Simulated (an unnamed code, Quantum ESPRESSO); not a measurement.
## (Ga1-xAlx)2O3 corundum: band gap against composition

How far does the gap depart from the straight line between the end members?

Calculated with Quantum ESPRESSO 7.5, PBEsol, GBRV 1.5 ultrasoft potentials, cutoff 680 eV, Fermi–Dirac smearing 0.02 eV, k-mesh 6×6×6, no spin polarisation, no spin-orbit coupling in one row; meshes follow the cell at fixed spacing.

Each composition is one ordered cell of the corundum structure with 4 sites to fill (x is the share of Al on the Ga sites), chosen so that its near-neighbour pairs are as close to random as the cell allows, with cell and atoms relaxed. The cell at x = 0.25: a = 5.2858 Å, b = 5.2858 Å, c = 5.2858 Å, α = 55.82°, β = 55.82°, γ = 55.82°.

| x | formula | space group | gap (eV) |
| --- | --- | --- | --- |
| 0 | Ga2O3 | R-3c | 2.704 |
| 0.25 | AlGa3O6 | R3 | 3.318 |
| 0.75 | Al3GaO6 | R3 | 4.769 |
| 1 | Al2O3 | R-3c | 6.003 |

**Question.** Fit the trend and give the value at x = 0.5, a row left out above.

The law is y = (1 − x) y0 + x y1 − b x(1 − x). With w = x(1 − x) and δ the distance of each inner row from the straight line, b = −Σδw/Σw².

| x | w | δ |
| --- | --- | --- |
| 0.25 | 0.1875 | −0.211 |
| 0.75 | 0.1875 | −0.409 |

Σδw = −0.1163 and Σw² = 0.07031, so b = 1.653 eV. At x = 0.5 the law gives 3.940 eV. The run itself gives 4.020 eV, so the estimate misses by 0.080 eV; the fitted rows themselves lie up to 0.099 eV off the law.

In some rows both band edges lie at the zone centre of the cell and in others not, so the gap changes its kind along x.

At least one end member isn't in its most stable structure here.

One small ordered cell stands for each composition, so a random alloy may differ. Semilocal functionals give gaps that are too small, and the error differs from valley to valley, so the order of close valleys can be wrong too.

The same fit over all rows at other levels or in other programs gives b = 1.513 eV with PBEsol (unnamed code).

Wall times in the study that this comes from, which may hold more runs than are used here (PBEsol, 10 atoms), on shared hosts:

| program | run | formula | k-mesh | cutoff | hardware | wall time |
| --- | --- | --- | --- | --- | --- | --- |
| unnamed code | cell relaxation and bands | Ga2O3 | 6×6×6 | 600 eV | 4 threads of AMD EPYC 9B14 (Zen 4) | 18 s |
| unnamed code | cell relaxation and bands | AlGa3O6 | 6×6×6 | 600 eV | 4 threads of Arm Neoverse V1 | 63 s |
| unnamed code | cell relaxation and bands | AlGaO3 | 6×6×6 | 600 eV | 4 threads of Arm Neoverse V1 | 44 s |
| unnamed code | cell relaxation and bands | Al3GaO6 | 7×7×7 | 600 eV | 4 threads of Arm Neoverse V2 | 65 s |
| unnamed code | cell relaxation and bands | Al2O3 | 7×7×7 | 600 eV | 4 threads of Arm Neoverse N1 | 34 s |
